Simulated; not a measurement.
# Photoemission of amorphous Ta2O5, part 2 of 7

How wide do site differences make the core lines of amorphous Ta2O5? Spin–orbit coupling is left out of the bands throughout.

DFT, PBEsol, plane-wave PAW, scalar-relativistic; PAW set soft_1.

So far: The starting structure; Relaxation.

## 3. Dynamics at 3500 K

A short run with the thermostat set to 3500 K, starting from rest and too brief to equilibrate, lets the random network rearrange; the cutoff and mesh are cut down, since only a plausible structure is wanted. It starts from the last accepted geometry of the run before, which hadn't met its force target.

The input, input.yaml:

```yaml
crystal:
  lattice:
    - [7.4148190106, 0.0, 0.0]
    - [0.0, 7.4148190106, 0.0]
    - [0.0, 0.0, 7.4148190106]
  atoms:
    - { symbol: Ta, position: [0.74759384, 0.84510276, 0.46512679], spin: 0.6 }
    - { symbol: Ta, position: [0.23651744, -0.00078424, 0.45654722], spin: -0.6 }
    - { symbol: Ta, position: [0.37641687, 1.05688446, 0.93013127], spin: 0.6 }
    - { symbol: Ta, position: [0.72752888, 0.22386426, 0.15384732], spin: -0.6 }
    - { symbol: Ta, position: [0.21839495, 0.45359718, 0.77397762], spin: 0.6 }
    - { symbol: Ta, position: [1.24651525, 0.72309439, 0.06023478], spin: -0.6 }
    - { symbol: Ta, position: [0.40548407, 0.47251228, 0.40021705], spin: 0.6 }
    - { symbol: Ta, position: [0.7667939, 0.37214678, 0.65216157], spin: -0.6 }
    - { symbol: O, position: [0.57141705, 0.66403671, 0.37345861] }
    - { symbol: O, position: [0.61356481, 0.0396305, -0.00822879] }
    - { symbol: O, position: [0.79531705, -0.00990665, 0.2602549] }
    - { symbol: O, position: [0.65732596, 1.0180881, 0.60193324] }
    - { symbol: O, position: [-0.00435614, 0.91443405, 0.55791463] }
    - { symbol: O, position: [0.2177128, 0.56217016, 0.2562718] }
    - { symbol: O, position: [0.27008684, 0.60866813, 0.58399915] }
    - { symbol: O, position: [0.07170155, 0.62464114, 0.90413346] }
    - { symbol: O, position: [1.02389768, 0.32369071, 0.68120206] }
    - { symbol: O, position: [0.79027539, 0.33811587, 0.93628502] }
    - { symbol: O, position: [0.24189626, 0.26398864, -0.03859379] }
    - { symbol: O, position: [0.23975177, 0.23997336, 0.4164923] }
    - { symbol: O, position: [0.32596615, 0.97998427, 0.69470677] }
    - { symbol: O, position: [0.79798765, 0.32684668, 0.39346382] }
    - { symbol: O, position: [0.05317095, 0.81110786, 0.39283063] }
    - { symbol: O, position: [0.35362428, 0.92289684, 0.24128586] }
    - { symbol: O, position: [0.41733965, 0.61425046, 0.93289991] }
    - { symbol: O, position: [0.50567775, 0.32266263, 0.20198052] }
    - { symbol: O, position: [0.78707693, 0.61550673, 0.63175986] }
    - { symbol: O, position: [0.49328986, 0.36772941, 0.64749564] }
magnetization:
  spin_polarized: true
kpoints:
  mp_grid: { grid: [1, 1, 1] }
scf:
  occupations: { method: fermi_dirac, width: 0.1 }
  n_extra_bands: 20
hamiltonian:
  xc: pbesol
  pseudopotentials: { kind: paw, paw: { folder: soft_1 }, xc_functional: pbe }
output:
  forces: true
basis:
  ecutwfc: 320
md:
  timestep: 1.5
  n_steps: 495
  ensemble: nvt_langevin
  temperature: 3500
  seed: 0
```

Started as:

```bash
$ dft run input.yaml --threads 8 --pin off --max-ram 23552MiB --backend cpu --events-out ev --progress --plain --runs-dir out
```

Numbers of over 12 decimals in the logs are rounded to 6 here.

Log:

```text
Warning: md: disabling space-group detection — thermal motion breaks the input geometry's symmetry, so no spatial operation reduces the k-mesh or symmetrises the density; time reversal is kept, so that k and −k are solved as one point where they differ and the mesh holds both, and exact exchange and, on two spinor components, a DFT+U term hold to it where the run has them: on two components no moment then forms, and  [...]
[...]
Crystal: 28 atoms, lattice volume = 407.663 Å³
Basis set: ecut = 320 eV, 5257 PW (Γ), exchange–correlation on 90×90×90 points (8 copies of the dense FFT grid, shifted against one another)
Bands: 132, of which v1, the nominal top of the filled ones, is band 112 counted from 1 (111 counted from 0)
Symmetry: 1 space group operations
k-points: 1
[...]
Starting moments: Σ|m| = 4.8 μB on 8 of 28 sites
[...]
SCF iter   1: F=—  HF=-89694.061310 eV  |F-HF|=—  |Δ(HF+E_count)|=         —  Δρ=3.81e-2 (↑3.78e-2 ↓3.81e-2)  dr2=3.00e1  dr2_m=2.51e-1  M=0.007 μB ∫|m|=1.417 μB  β_m=0.30  ethr=3.10e-3  ⟨swp⟩=6.0  Hψ=947  notcnv=0
[...]
SCF iter  16: F=-89687.821277 eV  HF=-89687.821277 eV  |F-HF|=1.05e-8  |Δ(HF+E_count)|=   4.35e-8  Δρ=1.22e-6 (↑1.21e-6 ↓1.22e-6)  dr2=2.40e-8  dr2_m=2.02e-11  M=-0.000 μB ∫|m|=0.000 μB  ethr=1.25e-11  ⟨swp⟩=2.0  Hψ=922  notcnv=0
[...]
SCF 1 converged in 16 iterations: F = -89687.821277 eV  dr2 = 2.40e-8
[...]
md step     0: t =     0.00 fs  T =     0.0 K  F+E_penalty+E_count = -89687.82127657 eV  E_kin = 0.000000 eV  (16 SCF iters)
[...]
SCF iter  10: F=-89687.819998 eV  HF=-89687.819998 eV  |F-HF|=4.28e-9  |Δ(HF+E_count)|=   6.91e-9  Δρ=5.32e-7 (↑5.32e-7 ↓5.32e-7)  dr2=8.46e-9  dr2_m=1.95e-13  M=0.000 μB ∫|m|=0.000 μB  ethr=6.61e-12  ⟨swp⟩=2.0  Hψ=696  notcnv=0
[...]
SCF 2 converged in 10 iterations: F = -89687.819998 eV  dr2 = 8.46e-9
md step     1: t =     1.50 fs  T =   113.1 K  F+E_penalty+E_count = -89687.81999847 eV  E_kin = 0.409201 eV  (10 SCF iters)
[...]
SCF iter  11: F=-89687.806119 eV  HF=-89687.806119 eV  |F-HF|=3.52e-9  |Δ(HF+E_count)|=   2.27e-8  Δρ=6.41e-7 (↑6.40e-7 ↓6.41e-7)  dr2=7.60e-9  dr2_m=2.76e-14  M=0.000 μB ∫|m|=0.000 μB  ethr=7.73e-12  ⟨swp⟩=2.0  Hψ=882  notcnv=0
[...]
SCF 3 converged in 11 iterations: F = -89687.806119 eV  dr2 = 7.60e-9
md step     2: t =     3.00 fs  T =   218.7 K  F+E_penalty+E_count = -89687.80611852 eV  E_kin = 0.791464 eV  (11 SCF iters)
[... from here on, the SCF cycles and remarks between the steps are left out ...]
md step     3: t =     4.50 fs  T =   379.9 K  F+E_penalty+E_count = -89687.76185473 eV  E_kin = 1.375081 eV  (12 SCF iters)
md step     4: t =     6.00 fs  T =   407.3 K  F+E_penalty+E_count = -89687.67753652 eV  E_kin = 1.474299 eV  (12 SCF iters)
md step     5: t =     7.50 fs  T =   395.8 K  F+E_penalty+E_count = -89687.57818488 eV  E_kin = 1.432512 eV  (9 SCF iters)
md step     6: t =     9.00 fs  T =   505.0 K  F+E_penalty+E_count = -89687.47256819 eV  E_kin = 1.827733 eV  (10 SCF iters)
md step     7: t =    10.50 fs  T =   603.6 K  F+E_penalty+E_count = -89687.33728797 eV  E_kin = 2.184706 eV  (9 SCF iters)
md step     8: t =    12.00 fs  T =   655.9 K  F+E_penalty+E_count = -89687.18544552 eV  E_kin = 2.373974 eV  (9 SCF iters)
md step     9: t =    13.50 fs  T =   762.2 K  F+E_penalty+E_count = -89687.03964410 eV  E_kin = 2.758539 eV  (10 SCF iters)
md step    10: t =    15.00 fs  T =   863.8 K  F+E_penalty+E_count = -89686.90271260 eV  E_kin = 3.126364 eV  (12 SCF iters)
md step    11: t =    16.50 fs  T =   850.3 K  F+E_penalty+E_count = -89686.77848508 eV  E_kin = 3.077620 eV  (9 SCF iters)
md step    12: t =    18.00 fs  T =   893.7 K  F+E_penalty+E_count = -89686.66903290 eV  E_kin = 3.234619 eV  (10 SCF iters)
md step    13: t =    19.50 fs  T =   974.1 K  F+E_penalty+E_count = -89686.53340086 eV  E_kin = 3.525587 eV  (10 SCF iters)
md step    14: t =    21.00 fs  T =  1016.4 K  F+E_penalty+E_count = -89686.34512540 eV  E_kin = 3.678782 eV  (10 SCF iters)
md step    15: t =    22.50 fs  T =  1033.7 K  F+E_penalty+E_count = -89686.11780314 eV  E_kin = 3.741202 eV  (10 SCF iters)
md step    16: t =    24.00 fs  T =  1005.8 K  F+E_penalty+E_count = -89685.84085609 eV  E_kin = 3.640351 eV  (9 SCF iters)
md step    17: t =    25.50 fs  T =   908.0 K  F+E_penalty+E_count = -89685.53839480 eV  E_kin = 3.286446 eV  (9 SCF iters)
md step    18: t =    27.00 fs  T =   895.6 K  F+E_penalty+E_count = -89685.27687577 eV  E_kin = 3.241587 eV  (10 SCF iters)
md step    19: t =    28.50 fs  T =   908.9 K  F+E_penalty+E_count = -89685.07350504 eV  E_kin = 3.289493 eV  (10 SCF iters)
md step    20: t =    30.00 fs  T =   938.0 K  F+E_penalty+E_count = -89684.92985145 eV  E_kin = 3.394986 eV  (12 SCF iters)
md step    21: t =    31.50 fs  T =  1064.5 K  F+E_penalty+E_count = -89684.87596941 eV  E_kin = 3.852597 eV  (10 SCF iters)
md step    22: t =    33.00 fs  T =  1177.1 K  F+E_penalty+E_count = -89684.88719454 eV  E_kin = 4.260149 eV  (10 SCF iters)
md step    23: t =    34.50 fs  T =  1232.7 K  F+E_penalty+E_count = -89684.93336280 eV  E_kin = 4.461323 eV  (10 SCF iters)
md step    24: t =    36.00 fs  T =  1150.0 K  F+E_penalty+E_count = -89684.98024086 eV  E_kin = 4.162034 eV  (9 SCF iters)
md step    25: t =    37.50 fs  T =  1196.5 K  F+E_penalty+E_count = -89685.00781976 eV  E_kin = 4.330326 eV  (10 SCF iters)
md step    26: t =    39.00 fs  T =  1120.4 K  F+E_penalty+E_count = -89685.02665302 eV  E_kin = 4.055094 eV  (10 SCF iters)
md step    27: t =    40.50 fs  T =  1034.6 K  F+E_penalty+E_count = -89685.02225625 eV  E_kin = 3.744380 eV  (10 SCF iters)
md step    28: t =    42.00 fs  T =  1053.3 K  F+E_penalty+E_count = -89685.00490556 eV  E_kin = 3.812112 eV  (10 SCF iters)
md step    29: t =    43.50 fs  T =  1168.1 K  F+E_penalty+E_count = -89685.02109438 eV  E_kin = 4.227537 eV  (10 SCF iters)
md step    30: t =    45.00 fs  T =  1235.2 K  F+E_penalty+E_count = -89685.10218438 eV  E_kin = 4.470434 eV  (13 SCF iters)
md step    31: t =    46.50 fs  T =  1539.4 K  F+E_penalty+E_count = -89685.19976455 eV  E_kin = 5.571458 eV  (10 SCF iters)
md step    32: t =    48.00 fs  T =  1555.3 K  F+E_penalty+E_count = -89685.23678163 eV  E_kin = 5.629188 eV  (9 SCF iters)
md step    33: t =    49.50 fs  T =  1576.9 K  F+E_penalty+E_count = -89685.19579436 eV  E_kin = 5.707125 eV  (10 SCF iters)
SCF iter   1: F=—  HF=-89685.086023 eV  |F-HF|=—  |Δ(HF+E_count)|=         —  Δρ=4.51e-4 (↑4.51e-4 ↓4.51e-4)  dr2=1.32e-3  dr2_m=3.61e-6  M=-0.000 μB ∫|m|=0.001 μB  β_m=0.65  ethr=3.48e-6  ⟨swp⟩=4.0  Hψ=784  notcnv=0
[...]
SCF iter  11: F=-89685.085887 eV  HF=-89685.085887 eV  |F-HF|=3.32e-9  |Δ(HF+E_count)|=   8.18e-9  Δρ=4.14e-7 (↑4.14e-7 ↓4.14e-7)  dr2=5.59e-9  dr2_m=9.13e-15  M=-0.000 μB ∫|m|=0.000 μB  ethr=2.73e-12  ⟨swp⟩=1.0  Hψ=662  notcnv=0
[...]
SCF 35 converged in 11 iterations: F = -89685.085887 eV  dr2 = 5.59e-9
md step    34: t =    51.00 fs  T =  1745.7 K  F+E_penalty+E_count = -89685.08588710 eV  E_kin = 6.318150 eV  (11 SCF iters)
SCF iter   1: F=—  HF=-89684.909299 eV  |F-HF|=—  |Δ(HF+E_count)|=         —  Δρ=5.13e-4 (↑5.13e-4 ↓5.13e-4)  dr2=1.74e-3  dr2_m=2.14e-6  M=0.000 μB ∫|m|=0.001 μB  β_m=0.65  ethr=5.91e-6  ⟨swp⟩=3.0  Hψ=744  notcnv=0
[...]
SCF iter   8: F=—  HF=-89684.909563 eV  |F-HF|=—  |Δ(HF+E_count)|=   5.97e-7  Δρ=3.31e-6 (↑3.30e-6 ↓3.31e-6)  dr2=2.04e-7  dr2_m=6.35e-13  M=0.000 μB ∫|m|=0.000 μB  β_m=0.76  eth
```

The job ended after 14 min (8 threads of Arm Neoverse V1, shared host; peak memory 0.63 GiB).

The column dr2 measures how far the density is from self-consistency, as an energy; F and HF (Harris–Foulkes) agree once it is small.

Rows from the run:

```
time (fs)  T (K)  potential (meV/atom)
      0.0      0                   0.0
     49.5   1577                  93.8
     99.0   3173                 157.1
    148.5   4524                 210.8
    198.0   4446                 156.0
    247.5   3109                 255.2
    297.0   3750                 157.4
    346.5   3486                 152.7
    396.0   4049                 255.1
    445.5   4104                 297.8
    495.0   2877                 455.4
    544.5   4127                 220.6
    594.0   4064                 214.0
    643.5   3392                 231.4
    693.0   3976                 257.9
    742.5   3471                 259.5
```

Mean square displacement at the end: Ta 0.48 Å², O 1.00 Å².

Positions (Å) and forces (eV/Å) at 742.5 fs:

```xyz
28
Lattice="7.415 0.000 0.000 0.000 7.415 0.000 0.000 0.000 7.415" Properties=species:S:1:pos:R:3:forces:R:3 pbc="T T T"
Ta    6.133    7.005    2.562   -2.399   -4.460    3.694
Ta    1.699   -0.557    3.216   -0.653   -2.962   -0.882
Ta    3.259    8.039    6.578    1.147   -0.036    1.914
Ta    5.575    2.126    0.541    7.206   -1.262   -0.013
Ta    2.454    3.549    5.206    1.065    0.631   -2.280
Ta    9.468    5.631   -0.260   -1.421   -4.228    3.987
Ta    2.743    3.060    2.242   -3.930   -0.937    4.318
Ta    6.910    2.802    3.522   -1.334    4.291   -1.792
O     4.368    6.688    3.050    1.296    0.109   -0.587
O     4.876    1.080   -1.369    1.497    0.789    1.031
O     6.468    0.268    0.914   -0.455    1.116   -3.570
O     5.584    9.056    2.449    1.675    0.049    2.784
O     0.000    7.672    3.912    1.923   -0.025   -1.462
O     1.540    3.691    1.008    1.218    1.540   -0.938
O     1.850    4.578    3.668    4.491    4.318   -2.212
O     1.040    5.003    5.771   -0.338   -1.753    0.907
O     8.823    2.669    3.783   -3.821   -4.973   -1.508
O     6.212    2.937    5.086    0.500   -0.282    0.983
O     2.026    1.870   -1.293   -1.393    2.388   -0.207
O     2.344    0.777    2.246   -0.237    3.450    1.232
O     2.548    6.771    5.461   -0.480    0.054   -0.956
O     6.350    3.593    1.273   -0.383   -1.208   -1.592
O     0.986    6.228    1.466    0.988    0.134    1.083
O     3.270    6.812    0.685    0.812    1.096   -2.960
O     3.496    4.405    6.581   -0.891    0.594    0.269
O     3.914    2.378    0.988   -3.571   -0.290   -2.394
O     6.892    4.977    3.274   -1.624   -0.370   -0.925
O     3.827    2.726    3.800   -0.890    2.228    2.073
```

From the last frames. The pair distribution g(r) by r; read off at these points:

```csv
r (Å),O–O,O–Ta,Ta–Ta
0.03,0,0,0
0.23,0,0,0
0.36,0,0,0
0.55,0,0,0
0.75,0,0,0
0.94,0,0,0
1.07,0,0,0
1.27,0,0,0
1.46,0,0,0
1.65,0,1.43,0
1.78,0,2.33,0
1.98,0.160,5.59,0
2.17,0.397,0.661,0
2.30,0.353,1.03,0
2.50,1.75,0.626,0
2.63,1.99,0.509,0
2.69,1.81,0.269,0
2.89,3.07,0.187,1.17
3.02,0.961,0.172,2.58
3.08,1.41,0.699,2.47
3.21,0.909,0.720,0
3.41,1.02,0.640,2.86
3.54,1.12,0.781,0.156
3.73,1.03,1.38,0.140
3.93,0.649,1.52,0.887
4.12,0.718,1.10,0.115
4.25,0.606,1.15,0.433
4.38,1.35,0.550,1.73
4.44,0.649,0.732,1.29
4.64,0.886,1.18,2.09
4.83,1.43,1.12,1.42
4.96,0.812,0.714,1.27
5.16,1.44,0.998,1.17
```

Beyond half the shortest lattice vector, 3.7 Å, g(r) counts periodic images.

A gap read on the k-mesh alone can miss the band edges.

This step gave:

- free energy: -89680.5539 eV
- energy at zero smearing: -89680.5465 eV
- smearing term TS: 0.01483 eV
- Fermi energy: 8.125 eV
- symmetry operations: 1
- gap on the k-mesh: 1.038 eV

No moment survives the cycle: this start ends non-magnetic.

(Part 2 of 7 ends here.)

[Logs are printed without paths, hosts, clocks, repeated set-up lines and the standing remarks that a program may print on its own settings, such as how far it seeks lower states.]

[Hosts, paths, dates, database ids (printed as entryN), source tags and the programs' standing remarks are cut or masked in the printed files.]

[Maps of the electrostatic potential energy from the program leave out the sawtooth potential of an applied field or a dipole correction, so their vacuum need not be flat; work functions include it.]
